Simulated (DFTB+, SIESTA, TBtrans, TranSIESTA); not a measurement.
# C5 chain between two Li chains (relaxed at zero bias, lead layers held): electron transport, part 2 of 4

Aim: how much does the transmission of C5 chain between two Li chains (relaxed at zero bias, lead layers held) hang on the level of theory, and what does each level cost? The current runs along the third cell vector; the first and last atoms are layers of the leads.

SIESTA 5.4.2, TranSIESTA 5.4.2, TBtrans 5.4.2, DFTB+ 25.1 and DFTB+ 25.1, with a numpy script; PBE, numerical atomic orbitals (DZP), PseudoDojo norm-conserving files converted to PSML; other levels are named step by step (the session's first sound run).

So far. Step 2 (Relaxation with the leads held): The path lists 13 of the run's 14 geometries; the energy of the last one is missing from the table. From the first geometry to the last the energy changes by -0.521 eV. Step 3 (Bulk run of the lead): SIESTA lists orbital radii in bohr. The longest on the lead's atoms, 8.99 bohr, is 4.76 Å, so two such orbitals overlap up to 9.51 Å; the nearest atoms of layers two apart are 11.80 Å apart.

## (4) Self-consistent junction, 0 V, case PBE, DZP

This step: PBE, numerical atomic orbitals (DZP), PseudoDojo norm-conserving files converted to PSML; open system by non-equilibrium Green functions (TranSIESTA 5.4.2).

System of this step: C5 chain between two Li chains as built, then relaxed. The cell holds 15 atoms: 10 Li and 5 C. Its edges and angles: a = 9.000 Å, b = 9.000 Å, c = 35.637 Å, α = 90.0°, β = 90.0°, γ = 90.0°. Regions: left electrode layer, 3 atoms (3 Li); scattering region, 9 atoms (4 Li and 5 C); right electrode layer, 3 atoms (3 Li). Vacuum lies along a and b. The structure's axis is c.

The scattering region is made self-consistent with the leads attached; the density comes from a contour in the complex plane, and the charge is free to flow in or out.

Input file DEV.fdf:

```
SystemLabel DEV
NumberOfAtoms 15
NumberOfSpecies 2
%block ChemicalSpeciesLabel
  1 3 Li
  2 6 C
%endblock ChemicalSpeciesLabel
LatticeConstant 1.0 Ang
%block LatticeVectors
  9.000000 0.000000 0.000000
  0.000000 9.000000 0.000000
  0.000000 0.000000 35.637400
%endblock LatticeVectors
AtomicCoordinatesFormat Ang
%block AtomicCoordinatesAndAtomicSpecies
  4.500000 4.500000 1.475000 1
  4.500000 4.500000 4.425000 1
  4.500000 4.500000 7.375000 1
  4.500000 4.500000 10.197380 1
  4.500000 4.500000 13.256449 1
  4.500000 4.500000 15.183208 2
  4.500000 4.500000 16.484044 2
  4.500000 4.500000 17.805388 2
  4.500000 4.500000 19.126706 2
  4.500000 4.500000 20.427476 2
  4.500000 4.500000 22.354256 1
  4.500000 4.500000 25.426631 1
  4.500000 4.500000 28.262400 1
  4.500000 4.500000 31.212400 1
  4.500000 4.500000 34.162400 1
%endblock AtomicCoordinatesAndAtomicSpecies
XC.Functional GGA
XC.Authors PBE
PAO.BasisSize DZP
PAO.EnergyShift 0.01 Ry
PAO.SplitNorm 0.15
Mesh.Cutoff 300 Ry
ElectronicTemperature 300 K
Spin non-polarized
MaxSCFIterations 200
SCF.MustConverge true
SCF.DM.Tolerance 0.002
SCF.H.Tolerance 0.03 eV
TS.SCF.DM.Tolerance 0.0001
TS.SCF.H.Tolerance 2.205e-04 Ry
SCF.Mixer.Method Pulay
SCF.Mixer.Weight 0.1
SCF.Mixer.History 10
WriteMullikenPop 1
PAO.Polarization.NonPerturbative true
%block kgrid.MonkhorstPack
  1 0 0 0.0
  0 1 0 0.0
  0 0 5 0.0
%endblock kgrid.MonkhorstPack
%block TS.Elecs
  Left
  Right
%endblock TS.Elecs
%block TS.Elec.Left
  HS ELEC.TSHS
  DM-init bulk
  chemical-potential Left
  semi-inf-direction -A3
  electrode-position 1
  bulk true
  Eta 0.0001 eV
  Out-of-core true
  tbt.Out-of-core false
%endblock TS.Elec.Left
%block TS.Elec.Right
  HS ELEC.TSHS
  DM-init bulk
  chemical-potential Right
  semi-inf-direction +A3
  electrode-position end -1
  bulk true
  Eta 0.0001 eV
  Out-of-core true
  tbt.Out-of-core false
%endblock TS.Elec.Right
%block TS.ChemPots
  Left
  Right
%endblock TS.ChemPots
%block TS.ChemPot.Left
  mu V/2
  contour.eq
    begin
      C-Left
      T-Left
    end
%endblock TS.ChemPot.Left
%block TS.Contour.C-Left
  part circle
  from -70.0 eV + V/2 to -10 kT + V/2
  points 40
  method g-legendre
%endblock TS.Contour.C-Left
%block TS.Contour.T-Left
  part tail
  from prev to inf
  points 10
  method g-fermi
%endblock TS.Contour.T-Left
%block TS.ChemPot.Right
  mu -V/2
  contour.eq
    begin
      C-Right
      T-Right
    end
%endblock TS.ChemPot.Right
%block TS.Contour.C-Right
  part circle
  from -70.0 eV - V/2 to -10 kT - V/2
  points 40
  method g-legendre
%endblock TS.Contour.C-Right
%block TS.Contour.T-Right
  part tail
  from prev to inf
  points 10
  method g-fermi
%endblock TS.Contour.T-Right
TS.Elecs.Neglect.Principal true
TS.Contours.Eq.Pole 2.5 eV
%block TS.Contours.nEq
  neq
%endblock TS.Contours.nEq
%block TS.Contour.nEq.neq
  part line
  from -|V|/2 - 5 kT to |V|/2 + 5 kT
  delta 0.02 eV
  method mid-rule
%endblock TS.Contour.nEq.neq
SaveElectrostaticPotential true
DM.UseSaveDM true
SolutionMethod transiesta
TS.Voltage 0 eV
TS.SCF.dQ.Converge false
TS.Contours.nEq.Eta 0.005 eV
```

On the command line:

```
> OMP_NUM_THREADS=1 mpirun -n 2 siesta DEV.fdf > dzp.scf0.out
```

The program printed:

```text
[set-up: chosen lines alone; mixer, timer, moment and ruler lines and repeats of a warning are left out throughout]
                           *  WELCOME TO SIESTA  *
reinit: Reading from file DEV.fdf
reinit: System Label: DEV
Semicore shell(s) with  2 electrons included in the valence for Li
# WARNING: This information might be incomplete!
siesta: System type = bulk
initatomlists: Number of atoms, orbitals, and projectors:     15   125   120
redata: Spin configuration                          = none
redata: Mesh Cutoff                                 =   300.0000 Ry
redata: Max. number of SCF Iter                     =      200
Total number of electrons:    50.000000
siesta: k-grid: Number of k-points = 3
ts: Voltage                                         =    0.0000 Volts
ts: Electronic temperature                          =  300.000000 K
ts: Solution method                                 =    BTD
ts:           >> Electrodes <<
ts: >> Left
ts:   Semi-infinite direction for electrode         = negative wrt. E3
ts:   Chemical shift                                =    0.000000 eV
ts:   Electronic temperature                        =  300.000000 K
ts:   Bulk H, S in electrode region                 =    T
ts: >> Right
ts:   Semi-infinite direction for electrode         = positive wrt. E3
ts:   Chemical shift                                =    0.000000 eV
ts:   Electronic temperature                        =  300.000000 K
ts:   Bulk H, S in electrode region                 =    T
ts:            >> Residual contour <<
ts:    Number of poles                              =   16
ts:          >> Equilibrium contour <<
 Left principal cell is perfect!
 Right principal cell is perfect!
Attempting to read DM, EDM from TSDE file... Failed...
Attempting to read DM from file... Failed...
transiesta: Initialization run using siesta
InitMesh: MESH = 96 x 96 x 384 = 3538944
InitMesh: Mesh cutoff (required, used) =   300.000   314.456 Ry
[...]
iscf     Eharris(eV)        E_KS(eV)     FreeEng(eV)     dDmax    Ef(eV) dHmax(eV)
   scf:    1    -2634.486476    -2714.766861    -2714.772698  1.909854 -4.004855 41.523439
   scf:    2    -2600.290147    -2723.874288    -2723.874649  0.321588 -2.716975 38.533398
   scf:    3    -2614.431838    -2725.650407    -2725.666216  0.310102 -3.893047 33.848243
   scf:    4    -2419.998918    -2673.779080    -2673.856242  0.343075 -2.873824 56.938857
   scf:    5    -2786.251868    -2743.860874    -2743.861672  0.199784 -3.254190 25.270285
   scf:    6    -2745.190889    -2744.538947    -2744.539859  0.008079 -3.263947 24.427221
   scf:    7    -2749.426267    -2747.123526    -2747.124933  0.034429 -3.282401 20.780320
   scf:    8    -2747.958112    -2747.545117    -2747.546607  0.007551 -3.288781 20.044248
   scf:    9    -2760.567740    -2755.890855    -2755.978114  0.059661 -3.453563  7.266620
   scf:   10    -2634.298094    -2721.071612    -2721.081381  0.247505 -3.883833 39.081562
   scf:   11    -2715.129668    -2718.137721    -2718.150360  0.026791 -3.861367 41.611885
   scf:   12    -2719.718712    -2718.949572    -2718.961004  0.012490 -3.866562 40.613165
[... 59 further cycles ...]
ts-scf:    5    -2815.866324    -2840.660533    -2840.660533  0.181615 -3.364170 16.103660
ts-q:         D        E1        C1        E2        C2         dQ
ts-q:    32.179     8.485     0.528     8.485     0.530  0.721E+00
ts-scf:    6    -2845.364491    -2843.101141    -2843.101141  0.056191 -3.364170  7.550093
ts-q:    31.459     8.485     0.528     8.485     0.530  0.162E-02
ts-scf:    7    -2839.027222    -2841.931814    -2841.931814  0.054805 -3.364170  0.794379
ts-q:    32.515     8.485     0.527     8.485     0.529  0.106E+01
ts-scf:    8    -2835.533159    -2842.383993    -2842.383993  0.080812 -3.364170 11.504616
ts-q:    31.803     8.485     0.528     8.485     0.530  0.346E+00
ts-scf:    9    -2842.452853    -2842.893751    -2842.893751  0.054512 -3.364170  3.216265
ts-q:    31.441     8.485     0.528     8.485     0.530 -0.166E-01
ts-scf:   10    -2840.305050    -2841.829388    -2841.829388  0.027678 -3.364170  0.993909
ts-q:    31.545     8.485     0.528     8.485     0.530  0.876E-01
ts-scf:   11    -2842.561271    -2842.228122    -2842.228122  0.007855 -3.364170  0.201931
ts-q:    31.447     8.485     0.528     8.485     0.530 -0.102E-01
ts-scf:   12    -2841.451307    -2841.856707    -2841.856707  0.007410 -3.364170  0.928356
ts-q:    31.497     8.485     0.528     8.485     0.530  0.400E-01
ts-scf:   13    -2842.239032    -2842.055594    -2842.055594  0.003842 -3.364170  0.345222
ts-q:    31.520     8.485     0.528     8.485     0.530  0.623E-01
ts-scf:   14    -2842.215574    -2842.138742    -2842.138742  0.001705 -3.364170  0.085864
ts-q:    31.527     8.485     0.528     8.485     0.530  0.696E-01
ts-scf:   15    -2842.190502    -2842.165547    -2842.165547  0.000576 -3.364170  0.000285
ts-q:    31.527     8.485     0.528     8.485     0.530  0.694E-01
ts-scf:   16    -2842.164580    -2842.165047    -2842.165047  0.000012 -3.364170  0.002018
SCF Convergence by DM+H criterion
max |DM_out - DM_in|         :     0.0000118408
max |H_out - H_in|      (eV) :     0.0020179784
     Q(TS) - Q(dev)          :     0.0694377567
SCF cycle converged after 16 iterations
[...]
siesta: E_KS(eV) =            -2757.6387
[...]
Max    0.078446    constrained
[...]
Max    0.078446    constrained
[...]
transiesta: Charge distribution, target =     50.00000
Total charge                  [Q]  :     50.06944
Device                        [D]  :     31.52686
Left                          [E1] :     8.48522
Left                 / device [C1] :     0.52766
Right                         [E2] :     8.48522
Right                / device [C2] :     0.52969
Other                         [O]  :      0.51478
Excess charge                [dQ]  :  6.94378E-02
[...]
siesta: Final energy (eV):
siesta:  Band Struct. =   -1279.685956
siesta:       Kinetic =    1940.886723
siesta:       Hartree =    2276.088672
siesta:         Edftu =       0.000000
siesta:       Eso     =       0.000000
siesta:    Ext. field =       0.000000
siesta:         Exch. =    -679.542772
siesta:         Corr. =     -43.937604
siesta:     Bulk bias =       0.000000
siesta:   Exch.-corr. =    -723.480377
siesta:  Ion-electron =   -6899.581775
siesta:       Ion-ion =     648.448051
siesta:       Ekinion =       0.000000
siesta: D3 dispersion =       0.000000
siesta:         Total =   -2757.638706
ts:         E-dN  =       0.000000
ts:     Band Stru =    -641.675445
ts:       Kinetic =    1096.183592
ts:      Ion-elec =   -6139.404984
ts:         Total =   -2842.165047
siesta:         Fermi =      -3.364170
siesta: Atomic forces (eV/Ang):
siesta:      1    0.000000   -0.000000   -0.007121
siesta:      2    0.000000    0.000000   -0.034036
siesta:      3   -0.000000   -0.000000    0.045515
siesta:      4   -0.000000   -0.000000   -0.078446
siesta:      5   -0.000000    0.000000   -0.027368
siesta:      6   -0.000000   -0.000000    0.004199
siesta:      7    0.000000    0.000000   -0.001603
siesta:      8    0.000000    0.000000   -0.001004
siesta:      9    0.000000   -0.000000    0.001734
siesta:     10   -0.000000    0.000000   -0.001070
siesta:     11    0.000000   -0.000000    0.034314
siesta:     12   -0.000000   -0.000000    0.071018
siesta:     13   -0.000000    0.000000   -0.048214
siesta:     14    0.000000   -0.000000    0.038746
siesta:     15    0.000000    0.000000    0.005327
siesta: ----------------------------------------
siesta:    Tot   -0.000000    0.000000    0.001992
[...]
WARNING: BASIS_ENTHALPY and BASIS_HARRIS_ENTHALPY files are deprecated. They will be removed in future releases.
[...]
Mulliken Atomic Populations:
Atom #   charge [q] valence [e]  Species
     1    -0.000001    3.000001  Li
     2     0.000103    2.999897  Li
     3    -0.006544    3.006544  Li
     4     0.055901    2.944099  Li
     5     0.108215    2.891785  Li
     6    -0.251181    4.251181  C
     7     0.056641    3.943359  C
     8     0.003500    3.996500  C
     9     0.056307    3.943693  C
    10    -0.251998    4.251998  C
    11     0.111622    2.888378  Li
    12     0.055456    2.944544  Li
    13    -0.007980    3.007980  Li
    14     0.000522    2.999478  Li
    15    -0.000001    3.000001  Li
--------------------
 Total    -0.069438
dhscf: Vacuum level (max, mean) =    0.827302    0.254904 eV
[...]
Job completed
Job completed
```

Elapsed: 4.9 min, on 2 MPI ranks of Intel Xeon Platinum 8259CL at 2.50GHz (Skylake/Cascade Lake), shared host; peak memory 0.91 GiB.

This step gave:

| Quantity | Value |
| --- | --- |
| orbitals | 125 |
| excess charge of the open region | 0.0694 e |

The open region is not held to a fixed charge; it ends 0.069 electron over neutrality, which can shift levels.

## (5) Transmission at zero bias, case PBE, DZP

This step: PBE, numerical atomic orbitals (DZP), PseudoDojo norm-conserving files converted to PSML; open system by non-equilibrium Green functions (TBtrans 5.4.2).

With the Hamiltonian fixed, the transmission follows on an energy grid along the real axis; no further self-consistency is needed.

Input file TBT.fdf:

```
TS.Voltage 0 eV
%block TBT.k
  1 0 0 0.0
  0 1 0 0.0
  0 0 1 0.0
%endblock TBT.k
%block TBT.Contour.line
  from -2.0125 eV to 2.0125 eV
  delta 0.025 eV
  method mid-rule
%endblock TBT.Contour.line
TBT.T.Bulk true
TBT.DOS.Gf true
TBT.T.Eig 3
TBT.Elecs.Eta 0.0001 eV
TBT.DOS.A true
TBT.Current.Orb true
%include DEV.fdf
```

On the command line:

```
> OMP_NUM_THREADS=1 mpirun -n 2 tbtrans TBT.fdf > dzp.tbt0.out
```

The program printed:

```text
[set-up: chosen lines alone; mixer, timer, moment and ruler lines and repeats of a warning are left out throughout]
                           *  WELCOME TO TBtrans  *
reinit: Reading from file TBT.fdf
reinit: System Label: DEV
tbt: Number of transport k-points = 1
tbt: Electronic temperature (reference)             =  300.0000 K
tbt: No applied bias
tbt:           >> Electrodes <<
tbt: >> Left
tbt:   Chemical shift                               =    0.000000 eV
tbt:   Electronic temperature                       =  300.000000 K
tbt:   Electrode self-energy imaginary Eta          =  0.1000E-03 eV
tbt: >> Right
tbt:   Chemical shift                               =    0.000000 eV
tbt:   Electronic temperature                       =  300.000000 K
tbt:   Electrode self-energy imaginary Eta          =  0.1000E-03 eV
ts:              >> TBtrans contour <<
 Left principal cell is perfect!
 Right principal cell is perfect!
Region (9): [A]-device
  [ 4 -- 12 ]
  [ 1 -- 3 ]
  [ 4 -- 5 ]
  [ 13 -- 15 ]
  [ 11 -- 12 ]
Region (3): [TRI] device region
tbt: [memory] sum of electrode and sparse: 452.832 kB
tbt: Estimated file size of DEV.TBT.nc: 4.509 MB
[...]
Currents (ensure entire Fermi function window):
Left -> Right, V [V] / I [A]:  0.00000     V /  0.00000     A
Left -> Right, V [V] / P [W]:  0.00000     V /  0.00000     W
```

Run time: 1.4 s. Hardware: 2 MPI ranks; peak memory 0.19 GiB.

Numbers from this step:

```
transmission at the Fermi level : 6.59e-7
open channels of the lead       : 0.9995
conductance                     : 6.49e-7 G₀
thermopower                     : -15.82 μV/K
```

One spin; set to 0 where a lead has no channel. Transmission against energy, zero at the Fermi level:

```csv
energy (eV),transmission
-2.000,0
-1.900,0
-1.800,0
-1.700,0
-1.600,0
-1.500,0
-1.400,0
-1.300,0
-1.200,0
-1.100,0
-1.000,0
-0.900,0
-0.800,0
-0.700,1.3e-7
-0.600,2.0e-7
-0.500,9.4e-8
-0.400,2.8e-9
-0.300,5.6e-8
-0.200,2.5e-7
-0.100,4.8e-7
0.000,6.6e-7
0.100,7.6e-7
0.200,8.0e-7
0.300,8.0e-7
0.400,8.0e-7
0.500,8.1e-7
0.600,8.3e-7
0.700,8.7e-7
0.800,9.5e-7
0.900,1.1e-6
1.000,1.2e-6
1.100,1.4e-6
1.200,1.7e-6
1.300,1.9e-6
1.400,2.2e-6
1.500,3.9e-4
1.600,0.00673
1.700,0.0138
1.800,0.0223
1.900,0.0327
2.000,0.0464
```

Mulliken DOS an atom, one spin over height of the atomic layer and energy from the Fermi level.

log10 of the mean of each cell in states/eV. Values, 12 rows by 9 columns:
```
 0.0 -0.8 -2.1 -1.9 -2.1 -1.9 -2.1 -0.8  0.0
-0.2 -0.9 -2.4 -2.5 -2.6 -2.5 -2.4 -0.9 -0.2
-0.4 -0.8 -2.6 -3.8 -3.4 -3.8 -2.5 -0.8 -0.4
-0.5 -0.8 -2.6 -3.9 -3.4 -3.9 -2.6 -0.7 -0.5
-0.6 -0.7 -2.6 -3.9 -3.3 -3.9 -2.6 -0.7 -0.6
-0.5 -0.5 -2.2 -3.1 -2.5 -3.1 -2.2 -0.5 -0.5
-0.3 -0.5 -2.5 -3.9 -3.2 -3.9 -2.5 -0.5 -0.3
-0.3 -0.7 -2.8 -4.6 -3.6 -4.6 -2.8 -0.7 -0.3
-1.3 -1.9 -4.0 -5.9 -4.8 -5.9 -4.0 -1.8 -1.3
-4.9 -5.6 -5.6 -5.9 -5.8 -5.9 -5.6 -5.6 -4.9
-4.9 -5.9 -5.6 -5.8 -5.9 -5.8 -5.6 -5.9 -4.9
-5.0 -6.0 -5.4 -5.5 -5.9 -5.5 -5.4 -6.0 -5.0
```
Columns: height of the atomic layer (Å) from 10.2 to 25.4 (not evenly spaced); rows upwards: energy from the Fermi level (eV) from -2 to 2.

One spin. The open channels of the lead by energy, zero at the Fermi level:

```csv
energy (eV),open channels of the lead
-0.800,9.5e-8
-0.700,0.998
-0.600,0.999
-0.500,0.999
-0.400,0.999
-0.300,0.999
-0.200,0.999
-0.100,0.999
0.000,0.999
0.100,1.000
0.200,1.000
0.300,1.000
0.400,1.000
0.500,1.000
0.600,1.000
0.700,1.000
0.800,1.000
0.900,1.000
1.000,1.000
1.100,1.000
1.200,1.000
1.300,0.999
1.400,0.999
1.500,2.99
1.600,2.00
1.700,2.00
1.800,2.00
1.900,2.00
2.000,2.00
```

One spin; device region. Density of states, device against energy, zero at the Fermi level; read off at these points:

```csv
energy (eV),"density of states, device (states/eV)"
-0.80,2.1e-4
-0.70,0.768
-0.60,1.30
-0.50,1.56
-0.40,1.67
-0.32,1.69
-0.30,1.68
-0.20,1.62
-0.10,1.51
0.00,1.41
0.10,1.26
0.20,1.16
0.30,1.08
0.40,1.02
0.50,0.981
0.60,0.961
0.70,0.955
0.80,0.962
0.90,0.981
1.00,1.01
1.10,1.05
1.20,1.09
1.30,1.14
1.40,1.15
1.50,1.35
1.52,1.57
1.60,1.64
1.70,2.12
1.80,2.40
1.90,2.56
2.00,2.66
```

The eigenchannel transmission by energy, zero at the Fermi level:

```csv
energy (eV),channel 1,channel 2,channel 3
-2.000,1.0e-16,9.1e-18,9.1e-18
-1.900,1.0e-16,8.2e-18,7.2e-18
-1.800,9.1e-17,6.9e-18,6.9e-18
-1.700,8.5e-17,6.5e-18,6.3e-18
-1.600,7.1e-17,6.3e-18,6.1e-18
-1.500,6.6e-17,5.9e-18,5.6e-18
-1.400,4.9e-17,7.4e-18,6.7e-18
-1.300,4.5e-17,7.4e-18,6.9e-18
-1.200,4.2e-17,8.0e-18,7.4e-18
-1.100,5.1e-17,9.5e-18,8.9e-18
-1.000,9.8e-17,1.1e-17,1.0e-17
-0.900,4.3e-16,1.4e-17,1.2e-17
-0.800,7.2e-15,2.5e-17,1.6e-17
-0.700,1.3e-7,7.5e-17,2.2e-17
-0.600,2.0e-7,2.1e-16,3.3e-17
-0.500,9.4e-8,1.0e-15,4.9e-17
-0.400,2.8e-9,6.1e-14,8.3e-17
-0.300,5.6e-8,4.3e-15,1.7e-16
-0.200,2.5e-7,1.2e-15,4.3e-16
-0.100,4.8e-7,1.8e-15,1.8e-15
0.000,6.6e-7,1.2e-13,1.2e-13
0.100,7.6e-7,6.4e-15,6.4e-15
0.200,8.0e-7,1.9e-15,1.9e-15
0.300,8.0e-7,1.3e-15,1.3e-15
0.400,8.0e-7,1.1e-15,1.1e-15
0.500,8.1e-7,1.3e-15,1.3e-15
0.600,8.3e-7,1.7e-15,1.7e-15
0.700,8.7e-7,2.7e-15,2.7e-15
0.800,9.5e-7,4.9e-15,4.9e-15
0.900,1.1e-6,1.0e-14,1.0e-14
1.000,1.2e-6,2.6e-14,2.6e-14
1.100,1.4e-6,7.6e-14,7.6e-14
1.200,1.7e-6,2.9e-13,2.9e-13
1.300,1.9e-6,1.6e-12,1.6e-12
1.400,2.2e-6,1.8e-11,1.8e-11
1.500,1.9e-4,1.9e-4,1.5e-6
1.600,0.00337,0.00337,1.6e-13
1.700,0.00692,0.00692,1.4e-14
1.800,0.0111,0.0111,3.7e-15
1.900,0.0164,0.0164,1.5e-15
2.000,0.0232,0.0232,8.2e-16
```

The conductance is 6.5e-7 G0. At the Fermi level one eigenchannel carries it, with T = 6.6e-7. The thermopower is negative, since T(E) rises through the Fermi level. By hand: With G0 = 2e²/h = 77.48 µS, G = 6.5e-7 × 77.48 µS = 5.0e-5 µS, a resistance of 19.9 GΩ. Mott's formula S = −(π²k²T/3e) d ln T/dE has the factor 7.33 µV/K × eV at 300 K; T(−0.05 eV) = 5.78e-7 and T(+0.05 eV) = 7.18e-7 give a slope of 2.17 per eV and S ≈ -15.9 µV/K, against -15.8 from the full integral.

## (6) Self-consistent junction, 0 V, case basis SZP

This step: PBE, numerical atomic orbitals (SZP), PseudoDojo norm-conserving files converted to PSML; open system by non-equilibrium Green functions (TranSIESTA 5.4.2).

Changed here: basis SZP. A smaller basis is cheaper as a rule and a larger one more complete; the conductance shows what that is worth. The electrode was run again at this level first.

Edit DEV.fdf of step 4 so:

```diff
@@ -33,3 +33,3 @@
 XC.Authors PBE
-PAO.BasisSize DZP
+PAO.BasisSize SZP
 PAO.EnergyShift 0.01 Ry
```

On the command line:

```
> OMP_NUM_THREADS=1 mpirun -n 2 siesta DEV.fdf > szp.scf0.out
```

The program printed:

```text
[...]
initatomlists: Number of atoms, orbitals, and projectors:     15    95   120
siesta: k-grid: Number of k-points = 3
ts: Voltage                                         =    0.0000 Volts
Attempting to read DM, EDM from TSDE file... Failed...
Attempting to read DM from file... Failed...
InitMesh: MESH = 96 x 96 x 384 = 3538944
[...]
iscf     Eharris(eV)        E_KS(eV)     FreeEng(eV)     dDmax    Ef(eV) dHmax(eV)
[...]
ts-scf:   25    -2838.562925    -2838.419121    -2838.419121  0.007181 -3.416023  0.000841
[...]
ts-q:    31.538     8.484     0.539     8.484     0.540  0.101E+00
ts-scf:   28    -2838.418688    -2838.418027    -2838.418027  0.000034 -3.416023  0.001260
[...]
SCF Convergence by DM+H criterion
max |DM_out - DM_in|         :     0.0000341472
max |H_out - H_in|      (eV) :     0.0012600405
     Q(TS) - Q(dev)          :     0.1014666461
SCF cycle converged after 28 iterations
Total charge                  [Q]  :     50.10147
Excess charge                [dQ]  :  1.01467E-01
siesta:         Total =   -2753.282292
siesta:         Fermi =      -3.416023
dhscf: Vacuum level (max, mean) =    1.581106    0.536551 eV
Job completed
```

Wall time 6.3 min (2 MPI ranks); peak memory 0.9 GiB.

Numbers from this step:

| Quantity | Value |
| --- | --- |
| orbitals | 95 |
| excess charge of the open region | 0.101 e |

The open region is not held to a fixed charge; it ends 0.10 electron over neutrality, which is much: levels can be shifted. The largest force on an atom between the electrode layers and over 3 Å from them is 1.7 eV/Å.

[end of part 2 of 4]

[Logs are printed without paths, hosts, clocks, repeated set-up lines and the standing remarks that a program may print on its own settings, such as how far it seeks lower states.]

[Hosts, paths, dates, database ids (printed as entryN), source tags and the programs' standing remarks are cut or masked in the printed files.]

[The hand estimate by Mott's formula is printed only where it lies within 25 % of the full integral.]
